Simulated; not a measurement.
# Hf2C(OH)2 MXene monolayer in a perpendicular field

What dipole does a perpendicular field induce in the Hf2C(OH)2 MXene monolayer? A positive field points along +c.

Main program and level: unnamed code; plane-wave DFT, PBE-D3(BJ), built-in PAW (set soft_1); PAW set soft_1.

**1. The starting structure**

The cell holds 7 atoms: 2 H, 2 O, 2 Hf and 1 C. Cell: a = 3.289 Å, b = 3.289 Å, c = 44.813 Å, α = 90.0°, β = 90.0°, γ = 120.0°. Vacuum lies along c.

**2. Relaxation**

The starting cell is a guess, so the in-plane lattice and the atoms are relaxed first, with the slab cut off from its images along the normal.

Contents of input.yaml:

```yaml
crystal:
  lattice:
    - [3.289, 0.0, 0.0]
    - [-1.6445, 2.848357553, 0.0]
    - [0.0, 0.0, 44.8129467943]
  atoms:
    - { symbol: H, position: [0.3333333333, 0.6666666667, 0.4228688662] }
    - { symbol: O, position: [0.3333333333, 0.6666666667, 0.4447375463] }
    - { symbol: Hf, position: [0.6666666667, 0.3333333333, 0.4710406955] }
    - { symbol: C, position: [0.0, 0.0, 0.5] }
    - { symbol: Hf, position: [0.3333333333, 0.6666666667, 0.5289593045] }
    - { symbol: O, position: [0.6666666667, 0.3333333333, 0.5552624537] }
    - { symbol: H, position: [0.6666666667, 0.3333333333, 0.5771311338] }
  periodic: [true, true, false]
kpoints:
  mp_grid: { grid: [12, 12, 1] }
hamiltonian:
  xc: pbe
  dispersion: d3bj
  pseudopotentials: { kind: paw, paw: { folder: soft_1 } }
scf:
  occupations: { method: fermi_dirac, width: 0.05 }
  convergence: { dr2_threshold: 1.0e-09 }
relax:
  f_tol: 0.004
  max_steps: 90
  cell: {}
output:
  write_potential: true
  write_density: true
  volumetric_format: npy
```

Command:

```console
> dft run input.yaml --threads 2 --pin off --max-ram 3072MiB --backend cpu --events-out ev --progress --plain --runs-dir out
```

Numbers of over 12 decimals in the logs are rounded to 6 here.

The log of the run:

```text
Warning: relax.cell: scf.convergence.dr2_threshold = 1e-9 eV is looser than the 2.44714371352e-10 eV advised for a relaxation that steers and ends on the stress (1e-10 eV for each atom of the cell: 7, times the square of relax.cell.stress_2d_tol = 0.05 N/m over 16.9 Å (the atoms' height at the walk's start and 5 Å past either face), 2.956e-2 GPa, over a crystal's default 0.05). What an SCF threshold leaves in a stress goes as its square root, and in the free energy as the threshold itself, and one threshold admits the most on a small cell: [figures from the program's tests cut] Set scf.convergence.dr2_threshold to 2.44714371352e-10 eV or tighter. [rest of the remark cut]
Engine: dft, aarch64-unknown-linux-gnu
Pseudopotentials: kind: paw
Pseudopotential: H, paw, valence charge 1, recommended cutoff 420 eV (normal), soft_1/H.paw
Pseudopotential: O, paw, valence charge 6, recommended cutoff 420 eV (normal), soft_1/O.paw
Pseudopotential: Hf, paw, valence charge 26, recommended cutoff 420 eV (normal), soft_1/Hf.paw
Pseudopotential: C, paw, valence charge 4, recommended cutoff 420 eV (normal), soft_1/C.paw
Functional definition: PBE
  parameter kappa = 0.804
  parameter beta = 0.066725
  exchange = pbe_x(kappa = kappa, mu = beta*pi^2/3)
  correlation = pbe_c(beta = beta)
Crystal: 7 atoms, lattice volume = 419.819 Å³
Basis set: ecut = 420 eV, 8369 PW (Γ), exchange–correlation on 48×48×600 points (8 copies of the dense FFT grid, shifted against one another)
Bands: 42, of which v1, the nominal top of the filled ones, is band 35 counted from 1 (34 counted from 0)
Symmetry: 12 space group operations
Space group: P-3m1 (ITA 164), of the structure as read, at distance tolerance 7.5e-5 Å
k-points: 19 of 144
Non-local potential: H, projectors of the file, l = 0: 2, l = 1: 1
Non-local potential: O, projectors of the file, l = 0: 2, l = 1: 2, l = 2: 1
Non-local potential: Hf, projectors of the file, l = 0: 3, l = 1: 2, l = 2: 2, l = 3: 3
Non-local potential: C, projectors of the file, l = 0: 2, l = 1: 2, l = 2: 1
PAW form: soft (Blöchl's): semilocal exchange-correlation on the pseudo side does not see the compensation charge
PAW one-centre angular grid: H, 110 points (default); XC on 64 Gauss nodes
PAW one-centre angular grid: O, 110 points (default); XC on 64 Gauss nodes
PAW one-centre angular grid: Hf, 590 points (default); XC on 64 Gauss nodes
PAW one-centre angular grid: C, 110 points (default); XC on 64 Gauss nodes
Initial density: superposition of atomic densities (neutral atoms: chi_scale 0, normalization atom)
Initial wavefunctions: pseudopotential atomic-orbital guess
Functional: x = pbe(κ = 0.804, μ = 0.219515), c = pbe(β = 0.066725)
SCF iter   1: F=—  HF=-32874.991520 eV  |F-HF|=—  |Δ(HF+E_count)|=         —  Δρ=6.23e-2  dr2=3.00e1  ethr=3.10e-3  ⟨swp⟩=12.7  Hψ=4860  notcnv=0
preconditioner: auto → LDOS  [metal: Δε(μ)=0.086 eV  Ē_g=17.569 eV  σ=0.050 eV  W_gap=0.35  n_scr=28 (ndim 8)  ℏωp=14.7 eV  f_vac=0.795  D(μ)=0.93/eV (n_scr^D=8)  β→1.0]
SCF iter   2: F=—  HF=-32932.443065 eV  |F-HF|=—  |Δ(HF+E_count)|=    5.75e1  Δρ=1.49e-1  dr2=4.36e3  ethr=3.10e-3  ⟨swp⟩=14.1  Hψ=17215  notcnv=0  defer=10  recentre
automatic band count: the SCF goes on with 49 bands, as 42 were too few: the levels above may hold too much charge
SCF iter   3: F=—  HF=-32870.980633 eV  |F-HF|=—  |Δ(HF+E_count)|=    6.15e1  Δρ=3.57e-2  dr2=1.50e1  ethr=3.10e-3  ⟨swp⟩=17.6  Hψ=9119  notcnv=0  defer=146
SCF iter   4: F=—  HF=-32868.896821 eV  |F-HF|=—  |Δ(HF+E_count)|=    2.08e0  Δρ=2.13e-2  dr2=6.75e0  ethr=3.10e-3  ⟨swp⟩=11.1  Hψ=3756  notcnv=0  defer=120
SCF iter   5: F=—  HF=-32868.638259 eV  |F-HF|=—  |Δ(HF+E_count)|=   2.59e-1  Δρ=3.49e-3  dr2=1.47e0  ethr=3.10e-3  ⟨swp⟩=9.6  Hψ=2861  notcnv=0  defer=123
SCF iter   6: F=—  HF=-32868.059124 eV  |F-HF|=—  |Δ(HF+E_count)|=   5.79e-1  Δρ=2.83e-3  dr2=1.54e0  ethr=2.09e-3  ⟨swp⟩=6.3  Hψ=1889  notcnv=0  defer=110
SCF iter   7: F=—  HF=-32868.040880 eV  |F-HF|=—  |Δ(HF+E_count)|=   1.82e-2  Δρ=1.48e-3  dr2=1.06e0  ethr=2.09e-3  ⟨swp⟩=4.4  Hψ=1164  notcnv=0  defer=110
SCF iter   8: F=—  HF=-32867.966975 eV  |F-HF|=—  |Δ(HF+E_count)|=   7.39e-2  Δρ=1.20e-3  dr2=8.42e-1  ethr=1.51e-3  ⟨swp⟩=3.7  Hψ=931  notcnv=0  defer=102
SCF iter   9: F=—  HF=-32867.686139 eV  |F-HF|=—  |Δ(HF+E_count)|=   2.81e-1  Δρ=6.01e-4  dr2=3.85e-1  ethr=1.20e-3  ⟨swp⟩=5.2  Hψ=1251  notcnv=0  defer=112
SCF iter  10: F=—  HF=-32867.579203 eV  |F-HF|=—  |Δ(HF+E_count)|=   1.07e-1  Δρ=8.21e-4  dr2=2.03e-1  ethr=5.50e-4  ⟨swp⟩=5.1  Hψ=1315  notcnv=0  defer=116
SCF iter  11: F=—  HF=-32867.419082 eV  |F-HF|=—  |Δ(HF+E_count)|=   1.60e-1  Δρ=4.25e-4  dr2=1.16e-2  ethr=2.91e-4  ⟨swp⟩=7.2  Hψ=1646  notcnv=0  defer=117
SCF iter  12: F=—  HF=-32867.419583 eV  |F-HF|=—  |Δ(HF+E_count)|=   5.01e-4  Δρ=4.95e-4  dr2=2.47e-3  ethr=1.66e-5  ⟨swp⟩=6.4  Hψ=2247  notcnv=0  defer=111
SCF iter  13: F=—  HF=-32867.419506 eV  |F-HF|=—  |Δ(HF+E_count)|=   7.69e-5  Δρ=2.06e-4  dr2=7.34e-4  ethr=3.53e-6  ⟨swp⟩=4.2  Hψ=1581  notcnv=0  defer=109
SCF iter  14: F=—  HF=-32867.419509 eV  |F-HF|=—  |Δ(HF+E_count)|=   2.90e-6  Δρ=2.49e-4  dr2=5.79e-4  ethr=1.05e-6  ⟨swp⟩=4.2  Hψ=1680  notcnv=0  defer=103
SCF iter  15: F=—  HF=-32867.419445 eV  |F-HF|=—  |Δ(HF+E_count)|=   6.46e-5  Δρ=7.84e-5  dr2=3.91e-5  ethr=8.27e-7  ⟨swp⟩=3.4  Hψ=1479  notcnv=0  defer=109
SCF iter  16: F=—  HF=-32867.419437 eV  |F-HF|=—  |Δ(HF+E_count)|=   7.54e-6  Δρ=4.15e-5  dr2=1.18e-5  ethr=5.58e-8  ⟨swp⟩=4.1  Hψ=2181  notcnv=0  defer=102
SCF iter  17: F=—  HF=-32867.419435 eV  |F-HF|=—  |Δ(HF+E_count)|=   2.43e-6  Δρ=1.25e-5  dr2=1.09e-6  ethr=1.69e-8  ⟨swp⟩=4.1  Hψ=1925  notcnv=0  defer=108
SCF iter  18: F=—  HF=-32867.419256 eV  |F-HF|=—  |Δ(HF+E_count)|=   1.79e-4  Δρ=5.56e-6  dr2=1.11e-7  ethr=1.55e-9  ⟨swp⟩=3.6  Hψ=2240  notcnv=0  defer=98
SCF iter  19: F=—  HF=-32867.419256 eV  |F-HF|=—  |Δ(HF+E_count)|=   9.91e-8  Δρ=1.27e-6  dr2=1.37e-8  ethr=1.58e-10  ⟨swp⟩=3.8  Hψ=1908  notcnv=0  defer=98
SCF iter  20: F=—  HF=-32867.419256 eV  |F-HF|=—  |Δ(HF+E_count)|=   1.10e-7  Δρ=4.26e-7  dr2=5.39e-9  ethr=1.96e-11  ⟨swp⟩=3.6  Hψ=1863  notcnv=0  defer=98
SCF iter  21: F=-32867.419256 eV  HF=-32867.419256 eV  |F-HF|=2.10e-9  |Δ(HF+E_count)|=   1.66e-8  Δρ=3.18e-7  dr2=5.24e-10  ethr=1.43e-12  ⟨swp⟩=13.9  Hψ=9489  notcnv=0
SCF 1 converged in 21 iterations: F = -32867.419256 eV  dr2 = 5.24e-10
  greatest PAW one-centre occupation: 0.998 electrons in one spin orbital (limit 2), on the Hf atom at site 4 (counted from 0), in its partial waves of l = 0
[...]
SCF iter  12: F=—  HF=-32867.789620 eV  |F-HF|=—  |Δ(HF+E_count)|=   1.75e-4  Δρ=3.19e-6  dr2=1.44e-7  ethr=1.93e-9  ⟨swp⟩=2.6  Hψ=1692  notcnv=0  defer=127
SCF iter  13: F=—  HF=-32867.789620 eV  |F-HF|=—  |Δ(HF+E_count)|=   2.92e-8  Δρ=1.76e-6  dr2=1.91e-8  ethr=2.06e-10  ⟨swp⟩=3.3  Hψ=1792  notcnv=0  defer=127
SCF iter  14: F=—  HF=-32867.789620 eV  |F-HF|=—  |Δ(HF+E_count)|=   6.17e-9  Δρ=5.66e-7  dr2=1.74e-9  ethr=2.73e-11  ⟨swp⟩=2.7  Hψ=1627  notcnv=0  defer=127
SCF iter  15: F=-32867.789620 eV  HF=-32867.789620 eV  |F-HF|=4.37e-11  |Δ(HF+E_count)|=   6.42e-9  Δρ=2.82e-7  dr2=3.61e-10  ethr=1.43e-12  ⟨swp⟩=12.2  Hψ=7439  notcnv=0
SCF 3 converged in 15 iterations: F = -32867.789620 eV  dr2 = 3.61e-10
relax step   3: F+E_penalty+E_count = -32867.78961974 eV  Δ(F+E_penalty+E_count) = -2.926e-1 eV  max|allowed force component| = 1.607e-1 eV/Å  Δτ_max = 0.1490 Å  P = -0.210 N/m  Ω = 407.805 Å³  energy of the carried Pulay correction = +5.046e-3 eV  fix = [c, alpha, beta]  reactions: c -0.000 N/m  (15 SCF iters, accepted)
[...]
relax step   4: F+E_penalty+E_count = -32867.80935981 eV  Δ(F+E_penalty+E_count) = -1.974e-2 eV  max|allowed force component| = 2.559e-1 eV/Å  Δτ_max = 0.0607 Å  P = -0.121 N/m  Ω = 412.734 Å³  energy of the carried Pulay correction = +2.958e-3 eV  fix = [c, alpha, beta]  reactions: c -0.000 N/m  (11 SCF iters, accepted)
[...]
relax step   5: F+E_penalty+E_count = -32867.81080586 eV  Δ(F+E_penalty+E_count) = -1.446e-3 eV  max|allowed force component| = 2.501e-1 eV/Å  Δτ_max = 0.0146 Å  P = +0.157 N/m  Ω = 413.587 Å³  energy of the carried Pulay correction = +2.599e-3 eV  fix = [c, alpha, beta]  reactions: c +0.000 N/m  (11 SCF iters, accepted)
[...]
relax step   6: F+E_penalty+E_count = -32867.81211897 eV  Δ(F+E_penalty+E_count) = -1.313e-3 eV  max|allowed force component| = 1.108e-2 eV/Å  Δτ_max = 0.0042 Å  P = +0.075 N/m  Ω = 413.845 Å³  energy of the carried Pulay correction = +2.491e-3 eV  fix = [c, alpha, beta]  reactions: c +0.000 N/m  (8 SCF iters, accepted)
[...]
relax step   7: F+E_penalty+E_count = -32867.81211619 eV  Δ(F+E_penalty+E_count) = +2.789e-6 eV  max|allowed force component| = 2.484e-3 eV/Å  Δτ_max = 0.0012 Å  P = +0.029 N/m  Ω = 413.901 Å³  energy of the carried Pulay correction = +2.467e-3 eV  fix = [c, alpha, beta]  reactions: c +0.000 N/m  (7 SCF iters, accepted)
Initial wavefunctions: pseudopotential atomic-orbital guess (no wavefunctions were taken with the density)
iter 1 solved again at ethr=2.90e-7 eV; its pass at ethr=3.10e-3 eV (dr2=2.03e-4 eV) is discarded
SCF iter   1: F=—  HF=-32867.809989 eV  |F-HF|=—  |Δ(HF+E_count)|=         —  Δρ=3.46e-5  dr2=6.74e-7  ethr=2.90e-7  ⟨swp⟩=6.7  Hψ=9572  notcnv=0  defer=3
preconditioner: auto → LDOS  [metal: Δε(μ)=0.055 eV  Ē_g=18.173 eV  σ=0.050 eV  W_gap=0.25  n_scr=28 (ndim 8)  ℏωp=14.8 eV  f_vac=0.806  D(μ)=2.52/eV (n_scr^D=14)  β→1.0]
SCF iter   2: F=—  HF=-32867.809885 eV  |F-HF|=—  |Δ(HF+E_count)|=   1.04e-4  Δρ=1.44e-5  dr2=6.08e-7  ethr=9.62e-10  ⟨swp⟩=5.1  Hψ=3135  notcnv=0  defer=2
SCF iter   3: F=—  HF=-32867.809885 eV  |F-HF|=—  |Δ(HF+E_count)|=   5.47e-7  Δρ=5.29e-6  dr2=8.10e-8  ethr=8.69e-10  ⟨swp⟩=3.5  Hψ=1989  notcnv=0  defer=2
SCF iter   4: F=—  HF=-32867.809885 eV  |F-HF|=—  |Δ(HF+E_count)|=   5.18e-8  Δρ=1.20e-6  dr2=6.79e-9  ethr=1.16e-10  ⟨swp⟩=3.6  Hψ=2106  notcnv=0  defer=2
SCF iter   5: F=-32867.809885 eV  HF=-32867.809885 eV  |F-HF|=8.95e-10  |Δ(HF+E_count)|=   1.09e-8  Δρ=2.14e-7  dr2=1.65e-10  ethr=1.43e-12  ⟨swp⟩=21.8  Hψ=10951  notcnv=0
SCF 8 converged in 5 iterations: F = -32867.809885 eV  dr2 = 1.65e-10
relax step   8: F+E_penalty+E_count = -32867.80988489 eV  Δ(F+E_penalty+E_count) = +2.231e-3 eV  max|allowed force component| = 2.323e-3 eV/Å  Δτ_max = 0.0000 Å  P = -0.017 N/m  Ω = 413.901 Å³  fix = [c, alpha, beta]  reactions: c -0.000 N/m  stress off target by 1.68e-2 N/m on what of the cell is left free  SCF on the basis re-selected at this cell (its energy is not comparable with the rows above)  (5 SCF iters)
basis re-selected at this cell: Δ(F+E_penalty+E_count) = +2.231e-3 eV, ΔP = -0.046 N/m vs the last step (what re-selecting the basis moved, of the pressure what is left beyond the Pulay correction that the steps carried, after the strain that the cell walked since its last selection, with what the two solves' SCF thresholds leave and, on support functions, any second-order correction that the steps lacked; it is no m [...]
WARN: The input density's exchange-correlation potential varies sharply where the density is thin. Do not read a vacuum level from v_tot or v_xc, or from such a field of the output density. On a cell that repeats whose density bears no net charge and no dipole along the vacuum's axis use v_es (v_loc + v_h of the components); under efield.dipole_correction with no amplitude use v_es + v_field, which holds any external [...]
SCF converged after 5 iterations
Free energy (F): -32867.809885 eV
Harris-Foulkes:  -32867.809885 eV  (|F-HF|=8.95e-10)
Internal energy: -32867.790192 eV  (E = F + TS)
E sigma→0 (E₀):  -32867.800038 eV
Entropy (-TS):   -0.019693 eV (-2.813 meV/atom)
Fermi energy:    -2.337534 eV
--- Per-component energies (eV) ---
  E_band       = -1367.767620
  E_kinetic    = 1270.211250
  E_local      = -459950.990643  (includes V_loc(G=0)·N_el)
  E_nonlocal   = 251.320041
  E_hartree    = 229026.947065
  E_xc         = -741.696736
  E_vxc        = -774.371262  (∫ρ·V_xc dr)
  E_paw        = -15823.656708  (= ΣΔE_a)
  E_vpaw       = -217.829293  (= ΣTr[D̂ρ^β])
  E_aug_tail   = -0.000348  (compensation charges beyond the density's cutoff)
  E_ewald      = 213101.143556
  E_disp       = -1.067668  (pairwise vdW)
  E_smearing   = -0.019693  (= −TS)
  E_closure    = 0.000000  (closes the sum)
  Σ components = -32867.809885   (vs F -32867.809885, Δ=0.00e0)
--- Forces (eV/Å), atoms counted from 1 ---
  atom   1  H      0.00000000    -0.00000000     0.00017873
  atom   2  O      0.00000000    -0.00000000    -0.00232289
  atom   3  Hf     0.00000000     0.00000000     0.00072675
  atom   4  C     -0.00000000    -0.00000000     0.00000000
  atom   5  Hf     0.00000000    -0.00000000    -0.00072675
  atom   6  O      0.00000000     0.00000000     0.00232289
  atom   7  H      0.00000000     0.00000000    -0.00017873
  max |Σ_I F_I| component: 3.70e-17 eV/Å
--- 2D stress c σ (N/m, compression-positive) ---
       -0.016810       0.000000      -0.000000
        0.000000      -0.016810       0.000000
       -0.000000       0.000000      -0.000000
  P = ½ c Tr σ = -0.0168 N/m
--- Band table (eV; the first three rows and the last of 19) ---
  k-point 0: bands = [... 31 lower, -7.5038, -5.2778, -5.2778, -2.6381, -2.4877, -1.9463, -1.9463, -1.9167, ... 10 higher]
  k-point 1: bands = [... 31 lower, -7.2644, -5.6196, -5.3415, -2.4996, -2.4024, -2.2847, -1.7678, -1.7512, ... 10 higher]
  k-point 2: bands = [... 31 lower, -6.9221, -6.3089, -5.4642, -2.9502, -2.1601, -2.1286, -1.3357, -1.2726, ... 10 higher]
  k-point 18: bands = [... 31 lower, -6.9052, -6.9052, -5.9961, -1.4071, -1.0615, -1.0615, 0.9890, 0.9890, ... 10 higher]
  the weakly bound empty levels are not read free of the cell's end (no_gap_told)
--- Relaxed structure (7 steps of the walk, 7 accepted, 1 SCFs on fresh bases) ---
  F+E_penalty+E_count = -32867.80988489 eV   max|allowed force component| = 2.323e-3 eV/Å   (the final SCF, on the basis selected at the relaxed cell)
  cell:  # Å, volume = 413.9012 Å³
    - [3.265738, 0.0, 0]
    - [-1.632869, 2.828212, 0]
    - [0, 0, 44.8129467943]
  atoms:
    - { symbol: H, position: [0.333333, 0.666667, 0.421005] }
    - { symbol: O, position: [0.333333, 0.666667, 0.442778] }
    - { symbol: Hf, position: [0.666667, 0.333333, 0.472904] }
    - { symbol: C, position: [0, 0, 0.500000] }
    - { symbol: Hf, position: [0.333333, 0.666667, 0.527096] }
    - { symbol: O, position: [0.666667, 0.333333, 0.557222] }
    - { symbol: H, position: [0.666667, 0.333333, 0.578995] }
```

Elapsed: 2.2 min, on 2 threads of Arm Neoverse V1, shared host; peak memory 0.83 GiB.

The steps of the relaxation:

```csv
step,energy less that of the first step (eV),largest force component (eV/Å),volume (Å³)
1,0.0000,3.0587,419.82
2,-0.0777,3.1266,414.41
3,-0.3704,0.1607,407.80
4,-0.3901,0.2559,412.73
5,-0.3916,0.2501,413.59
6,-0.3929,0.0111,413.85
7,-0.3929,0.0025,413.90
8*,-0.3906,0.0023,413.90
```

Relaxation steps marked * repeat the geometry before them on a plane-wave basis chosen anew for their cell, so energy and pressure can jump there.

The run keeps the 12 symmetry operations that it works with, so distortions that break them were not tested.

```csv
cell as run,before,after,change
a (Å),3.289,3.266,-0.7 %
b (Å),3.289,3.266,-0.7 %
```

The atoms that moved most (Å, along periodic axes as changes of fractional coordinates times the final cell, across vacuum about the mean position):

```csv
atom,dx,dy,dz,length
O6,0.000,0.000,0.088,0.088
O2,0.000,0.000,-0.088,0.088
H1,0.000,0.000,-0.084,0.084
H7,0.000,0.000,0.084,0.084
Hf3,0.000,0.000,0.084,0.084
Hf5,0.000,0.000,-0.084,0.084
```

The relaxed structure:

```cif
data_structure
_symmetry_space_group_name_H-M 'P 1'
_symmetry_Int_Tables_number 1
_cell_length_a 3.2657
_cell_length_b 3.2657
_cell_length_c 44.8129
_cell_angle_alpha 90.000
_cell_angle_beta 90.000
_cell_angle_gamma 120.000
_cell_volume 413.90
loop_
_atom_site_label
_atom_site_type_symbol
_atom_site_fract_x
_atom_site_fract_y
_atom_site_fract_z
_atom_site_occupancy
H1 H 0.33333 0.66667 0.42101 1
O2 O 0.33333 0.66667 0.44278 1
Hf3 Hf 0.66667 0.33333 0.47290 1
C4 C 0.00000 0.00000 0.50000 1
Hf5 Hf 0.33333 0.66667 0.52710 1
O6 O 0.66667 0.33333 0.55722 1
H7 H 0.66667 0.33333 0.57899 1
```

Numbers from this step:

| Property | Result |
| --- | --- |
| energy at zero smearing | -32867.8000 eV |

The lattice constant a goes from 3.289 to 3.266 Å.

(Continued in part 2 of 2.)

[Logs are printed without paths, hosts, clocks, repeated set-up lines and the standing remarks that a program may print on its own settings, such as how far it seeks lower states.]

[Hosts, paths, dates, database ids (printed as entryN), source tags and the programs' standing remarks are cut or masked in the printed files.]

[Maps of the electrostatic potential energy from the program leave out the sawtooth potential of an applied field or a dipole correction, so their vacuum need not be flat; planar profiles and work functions include it.]
